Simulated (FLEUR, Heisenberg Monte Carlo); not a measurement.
# 1 ML Fe on Ru(0001), fcc site, 2 substrate layers: from one collinear state to anisotropy, exchange couplings and Dzyaloshinskii–Moriya interaction, part 2 of 2

One state of 1 ML Fe on Ru(0001), fcc site, 2 substrate layers is converged without symmetry. Force theorems then give its anisotropy, exchange couplings and Dzyaloshinskii–Moriya interaction.

FLEUR MaX-R8.1; LDA (VWN); all-electron FLAPW film, Dirac cores, scalar-relativistic bands.

So far. Step 2 (The magnetic state): After 49 cycles the largest moment stands at 2.53 μB.

**6. Monte Carlo**

Classical unit spins on 24×24×1 cells (576 spins), 42 couplings a spin. Heat-bath moves, cooled from random spins, 300 sweeps to settle and 800 measured at each temperature, averaged over 8 runs.

Wall time 6.5 s (8 threads of Intel Xeon at 2.60GHz (Ice Lake), shared host); 52 s of CPU time.

```tsv
T (K)	net moment	heat capacity (k_B a spin)
20.4	0.01	1.04
27.2	0.01	1.11
34.0	0.01	1.13
40.8	0.01	1.28
47.6	0.01	2.30
54.4	0.01	1.51
61.2	0.01	1.08
68.0	0.01	0.92
74.8	0.01	0.85
81.6	0.02	0.73
88.5	0.02	0.69
95.3	0.02	0.61
102	0.02	0.55
109	0.02	0.49
116	0.02	0.47
122	0.02	0.44
129	0.02	0.42
136	0.02	0.37
143	0.02	0.36
```

The cooled spins do not end in the run's own pattern, so only the heat capacity marks where order grows.

**7. Chiral energy of spirals**

Without an inversion centre the two senses of rotation can differ in energy; q and −q test that.

Flat spirals are solved without spin–orbit coupling, which is then added to first order for three rotation axes. The k list dmi (kpts.xml, not shown) is a Γ-centred 20×20×1 mesh.

Input file inp.xml:

```
<?xml version="1.0" encoding="UTF-8" standalone="no"?>
<fleurInput fleurInputVersion="0.39">
   <comment>
      FeRu2
   </comment>
   <calculationSetup>
      <cutoffs Kmax="3.6" Gmax="12.6" GmaxXC="12.6" numbands="0"/>
      <scfLoop itmax="1" minDistance="0.00002" maxIterBroyd="15" imix="Anderson" alpha="0.03" precondParam="0.0" spinf="2.0" sdNocoIR="T"/>
      <coreElectrons ctail="F" frcor="F" kcrel="0" coretail_lmax="0"/>
      <xcFunctional name="vwn" relativisticCorrections="F"/>
      <magnetism jspins="2" l_noco="T" l_ss="T">
         <qss>0.0 0.0 0.0</qss>
         <mtNocoParams l_mperp="F" l_mtNocoPot="F" l_relaxSQA="F" mag_mixing_scheme="0" mix_RelaxWeightOffD="1.0" l_constrained="F" mix_constr="1.0"/>
         <sourceFreeMag l_sourceFree="F" l_scaleMag="F" mag_scale="1.0"/>
      </magnetism>
      <soc l_soc="F" theta="0.0" phi="0.0" spav="T"/>
      <expertModes spex="0" secvar="F"/>
      <geometryOptimization l_f="F" forcealpha="1.0" forcemix="BFGS" epsdisp="0.00001" epsforce="0.00001"/>
      <ldaU l_linMix="F" mixParam="0.05" spinf="1.0"/>
   </calculationSetup>
   <cell>
      <bzIntegration valenceElectrons="44.0" mode="hist" fermiSmearingEnergy="0.00036749">
         <kPointListSelection listName="dmi"/>
         <xi:include xmlns:xi="http://www.w3.org/2001/XInclude" href="kpts.xml"> </xi:include>
      </bzIntegration>
      <xi:include xmlns:xi="http://www.w3.org/2001/XInclude" href="sym.xml"> </xi:include>
      <filmLattice scale="1.0" dVac="13.5" dTilda="16.0">
         <bravaisMatrixFilm>
            <row-1>    5.1132214524806576    -0.0000001170874307</row-1>
            <row-2>   -2.5566106248470737     4.4281797315674236</row-2>
         </bravaisMatrixFilm>
         <vacuumEnergyParameters vacuum="1" spinUp="-.25" spinDown="-.25"/>
         <vacuumEnergyParameters vacuum="2" spinUp="-.25" spinDown="-.25"/>
      </filmLattice>
   </cell>
   <atomSpecies>
      <species name="Ruthenium (Ru)" element="Ru" atomicNumber="44">
         <mtSphere radius="2.35" gridPoints="777" logIncrement="0.016"/>
         <atomicCutoffs lmax="8" lnonsphr="6"/>
         <electronConfig flipSpins="F">
            <coreConfig>(1s1/2) (2s1/2) (2p1/2) (2p3/2) (3s1/2) (3p1/2) (3p3/2) (4s1/2) (3d3/2) (3d5/2)</coreConfig>
            <valenceConfig>(4p1/2) (4p3/2) (5s1/2) (4d3/2) (4d5/2)</valenceConfig>
            <stateOccupation state="(5s1/2)" spinUp="0.500000" spinDown="0.500000"/>
            <stateOccupation state="(4d3/2)" spinUp="1.400000" spinDown="1.400000"/>
            <stateOccupation state="(4d5/2)" spinUp="2.100000" spinDown="2.100000"/>
         </electronConfig>
         <energyParameters s="5" p="5" d="4" f="4"/>
         <lo type="SCLO" l="1" n="4" eDeriv="0"/>
      </species>
      <species name="Iron (Fe) 2.800" element="Fe" atomicNumber="26">
         <mtSphere radius="2.35" gridPoints="777" logIncrement="0.016"/>
         <atomicCutoffs lmax="8" lnonsphr="6"/>
         <electronConfig flipSpins="F">
            <coreConfig>(1s1/2) (2s1/2) (2p1/2) (2p3/2)</coreConfig>
            <valenceConfig>(3s1/2) (3p1/2) (3p3/2) (4s1/2) (3d3/2) (3d5/2)</valenceConfig>
            <stateOccupation state="(3d3/2)" spinUp="1.4" spinDown="1.0"/>
            <stateOccupation state="(3d5/2)" spinUp="3.0" spinDown="0.6"/>
         </electronConfig>
         <energyParameters s="4" p="4" d="3" f="4"/>
         <lo type="SCLO" l="0" n="3" eDeriv="0"/>
         <lo type="SCLO" l="1" n="3" eDeriv="0"/>
      </species>
   </atomSpecies>
   <atomGroups>
      <atomGroup species="Ruthenium (Ru)">
         <filmPos label="                   1">.0000000000 .0000000000 -4.0019024243</filmPos>
         <force calculate="T" relaxXYZ="TTT"/>
         <nocoParams  alpha="0.0" beta="1.5707963"/>
      </atomGroup>
      <atomGroup species="Ruthenium (Ru)">
         <filmPos label="                   2">-1.000/3.000 1.000/3.000 .0439364309</filmPos>
         <force calculate="T" relaxXYZ="TTT"/>
         <nocoParams  alpha="0.0" beta="1.5707963"/>
      </atomGroup>
      <atomGroup species="Iron (Fe) 2.800">
         <filmPos label="                   3">1.000/3.000 -1.000/3.000 4.0019024243</filmPos>
         <force calculate="T" relaxXYZ="TTT"/>
         <nocoParams  alpha="0.0" beta="1.5707963"/>
      </atomGroup>
   </atomGroups>
   <output dos="F" band="F" slice="F">
      <bandDOS minEnergy="-.5*Htr" maxEnergy="0.5*Htr" sigma="0.015" storeEVData="T"/>
      <plotting iplot="0" polar="F">
         <plot TwoD="T" vec1="  1.0  0.0  0.0" vec2="  0.0  1.0  0.0" vec3="  0.0  0.0  1.0" zero="  0.0  0.0 -0.5" file="plot"/>
      </plotting>
      <moessbauerParams electricFieldGradient="F" isomerShift="F" coreHyperfine="F" valenceHyperfine="F"/>
   </output>
   <forceTheorem>
      <DMI theta="0.0 1.5707963 1.5707963" phi="0.0 0.0 1.5707963">
      <qVectors>
         <q>0.00000000 0.00000000 0.00000000</q>
         <q>0.16666665 0.00000002 0.00000000</q>
         <q>-0.16666665 -0.00000002 -0.00000000</q>
         <q>0.33333331 0.00000003 0.00000000</q>
         <q>0.49999996 0.00000005 0.00000000</q>
         <q>0.44444441 0.11111117 0.00000000</q>
         <q>0.38888886 0.22222229 0.00000000</q>
         <q>0.33333331 0.33333341 0.00000000</q>
         <q>0.22222221 0.22222227 0.00000000</q>
      </qVectors>
      </DMI>
   </forceTheorem>
</fleurInput>
```

Run with:

```
> OMP_NUM_THREADS=1 mpirun -n 8 fleur_MPI -warn_only > fleur.log
```

The log of the run:

```text
[banner, memory and clock lines left out]
Welcome to FLEUR        (www.flapw.de)
      MaX-Release 8.1          (www.max-centre.eu)
 qss = 0 ; not a spin-spiral!

 ========== k-point set info ==========
 Selected k-point list: dmi
 k-point list type: mesh
 0 x 0 x 0
 Number of k points: 400

 [... set-up left out ...]
 ********************************************************************
 Run finished successfully
 Stop message:
   Forcetheorem DMI
 ********************************************************************

--- out.xml (force theorem) ---
<Forcetheorem_DMI qPoints="9" ef="1" Angles="3" units="Htr">
            <Entry q="1" ef-shift="0.00000" ev-sum="-46.73648361"/>
            <allAtoms q="1" ef-shift="0.00000" theta="0.00000000" phi="3.14159265" H_so="0.00000000"/>
            <allAtoms q="1" ef-shift="0.00000" theta="-1.57079630" phi="3.14159265" H_so="0.00000000"/>
            <allAtoms q="1" ef-shift="0.00000" theta="-1.57079630" phi="4.71238895" H_so="0.00000000"/>
            <Entry q="2" ef-shift="0.00000" ev-sum="-46.73755948"/>
            <allAtoms q="2" ef-shift="0.00000" theta="0.00000000" phi="3.14159265" H_so="0.00000000"/>
            <allAtoms q="2" ef-shift="0.00000" theta="-1.57079630" phi="3.14159265" H_so="0.00006401"/>
            <allAtoms q="2" ef-shift="0.00000" theta="-1.57079630" phi="4.71238895" H_so="-0.00011086"/>
            <Entry q="3" ef-shift="0.00000" ev-sum="-46.73755948"/>
            <allAtoms q="3" ef-shift="0.00000" theta="0.00000000" phi="3.14159265" H_so="0.00000000"/>
            <allAtoms q="3" ef-shift="0.00000" theta="-1.57079630" phi="3.14159265" H_so="-0.00006401"/>
            <allAtoms q="3" ef-shift="0.00000" theta="-1.57079630" phi="4.71238895" H_so="0.00011086"/>
            <Entry q="4" ef-shift="0.00000" ev-sum="-46.73881050"/>
            <allAtoms q="4" ef-shift="0.00000" theta="0.00000000" phi="3.14159265" H_so="0.00000000"/>
            <allAtoms q="4" ef-shift="0.00000" theta="-1.57079630" phi="3.14159265" H_so="0.00007763"/>
            <allAtoms q="4" ef-shift="0.00000" theta="-1.57079630" phi="4.71238895" H_so="-0.00013446"/>
            <Entry q="5" ef-shift="0.00000" ev-sum="-46.73915749"/>
            <allAtoms q="5" ef-shift="0.00000" theta="0.00000000" phi="3.14159265" H_so="0.00000000"/>
            <allAtoms q="5" ef-shift="0.00000" theta="-1.57079630" phi="3.14159265" H_so="-0.00000044"/>
            <allAtoms q="5" ef-shift="0.00000" theta="-1.57079630" phi="4.71238895" H_so="0.00000076"/>
            <Entry q="6" ef-shift="0.00000" ev-sum="-46.73894803"/>
            <allAtoms q="6" ef-shift="0.00000" theta="0.00000000" phi="3.14159265" H_so="0.00000309"/>
            <allAtoms q="6" ef-shift="0.00000" theta="-1.57079630" phi="3.14159265" H_so="0.00002485"/>
            <allAtoms q="6" ef-shift="0.00000" theta="-1.57079630" phi="4.71238895" H_so="0.00001461"/>
            <Entry q="7" ef-shift="0.00000" ev-sum="-46.73937847"/>
            <allAtoms q="7" ef-shift="0.00000" theta="0.00000000" phi="3.14159265" H_so="-0.00002717"/>
            <allAtoms q="7" ef-shift="0.00000" theta="-1.57079630" phi="3.14159265" H_so="0.00004485"/>
            <allAtoms q="7" ef-shift="0.00000" theta="-1.57079630" phi="4.71238895" H_so="0.00003259"/>
            <Entry q="8" ef-shift="0.00000" ev-sum="-46.73951470"/>
            <allAtoms q="8" ef-shift="0.00000" theta="0.00000000" phi="3.14159265" H_so="-0.00005882"/>
            <allAtoms q="8" ef-shift="0.00000" theta="-1.57079630" phi="3.14159265" H_so="-0.00000521"/>
            <allAtoms q="8" ef-shift="0.00000" theta="-1.57079630" phi="4.71238895" H_so="0.00000301"/>
            <Entry q="9" ef-shift="0.00000" ev-sum="-46.73908457"/>
            <allAtoms q="9" ef-shift="0.00000" theta="0.00000000" phi="3.14159265" H_so="0.00003636"/>
            <allAtoms q="9" ef-shift="0.00000" theta="-1.57079630" phi="3.14159265" H_so="0.00009101"/>
            <allAtoms q="9" ef-shift="0.00000" theta="-1.57079630" phi="4.71238895" H_so="-0.00005254"/>
         </Forcetheorem_DMI>
```

Wall time 2.2 min (8 MPI ranks); peak memory 1.7 GiB; 17 min of CPU time.

First order in the spin-orbit coupling, flat spirals. Spin orbit energy of spirals, by row:

```tsv
q1	q2	q3	qx (Å⁻¹)	qy	qz	rotation axis z (meV a cell)	axis x	axis y
0	0	0	0	0	0	0	0	0
0.1667	0	0	0.387	0.2234	0	0	1.742	-3.017
-0.1667	0	0	-0.387	-0.2234	0	0	-1.742	3.017
0.3333	0	0	0.774	0.4469	0	0	2.112	-3.659
0.5	0	0	1.161	0.6703	0	0	-0.01197	0.02068
0.4444	0.1111	0	1.032	0.8938	0	0.08408	0.6762	0.3976
0.3889	0.2222	0	0.903	1.117	0	-0.7393	1.22	0.8868
0.3333	0.3333	0	0.774	1.341	0	-1.601	-0.1418	0.08191
0.2222	0.2222	0	0.516	0.8938	0	0.9894	2.477	-1.43
```

Parts of the atoms at the smallest wavevector:

```tsv
atom	rotation axis z (meV)	axis x	axis y
Ru1	0	-0.6283	1.088
Ru2	0	1.573	-2.725
Fe3	0	0.7967	-1.38
```

**8. Results**

```yaml
reference_state_unstable_against_spirals: ferromagnetic, with opposed induced moments
largest_sphere_moment: 2.53 μB
easy_direction_of_those_tried: the plane normal to z
energy_along_x_less_z_force_theorem: -0.140 meV a primitive cell
j_nearest_shell: -0.440 meV
largest_j: -4.85 meV at 4.69 Å
ordering_temperature_mean_field: 136 K
heat_capacity_peak_in_monte_carlo_interpolated: 48.2 K
largest_chiral_energy_length_of_the_three_axes_vector: 4.22 meV a cell
chiral_energy_over_q_at_the_smallest_q_0p387_0p223_0_1_a: 7.79 meV Å a cell, for the axis (0.5, -0.87, 0)
```

By the force theorem the moments prefer the plane normal to z, with no direction in it resolved; shape anisotropy is not in it, and in a film it favours the plane. It is not shown converged in the mesh. It belongs to the typed state, which is not the lowest. A rotation at q = (0.167, 0.167, 0) lowers the energy, so by its own couplings the state is not the lowest. The couplings rotate rigid moments in a frozen potential; induced moments turn with the spiral and are folded in. Far couplings hang on the mesh, in metals near ones too. Monte Carlo puts the peak at 0.35 of the mean-field temperature; besides fluctuations, rival orders and the fit of the order to the finite box enter that ratio. On cooling the model does not settle into the pattern of the DFT state; its strongest order lies at q = (-0.167, 0.333, 0). Isotropic couplings in two dimensions do not order above 0 K (Mermin–Wagner): the mean-field value is only a scale of the couplings, and the Monte Carlo peak marks a crossover of the finite box. Rows at the zone's boundary need not be chiral and are not counted. At the smallest wavevector the energy changes sign with q, so one sense of rotation is favoured there. One point gives no true slope, and the favoured sense can change along the path. Signs follow the program's convention and were not checked against another code. At that wavevector the atoms with little moment give -1.64 meV of the -3.02 meV for the rotation axis y; single atoms give up to 2.73 meV, and the mesh was not tested. The state was typed, and no other order was converged beside it, so it need not be the ground state. A substrate of 2 unrelaxed layers is a model; thickness and relaxation can move these numbers.

[Logs and program files are shortened in this print: banners, set-up blocks, solver, clock and traceback lines can be left out without a mark of their own.]

[Logs are printed without paths, hosts, clocks, repeated set-up lines and the standing remarks that a program may print on its own settings, such as how far it seeks lower states.]

[Hosts, paths, dates, database ids (printed as entryN), source tags and the programs' standing remarks are cut or masked in the printed files.]

[Where a cell is said to come from a database of computed structures, the database is the Materials Project.]
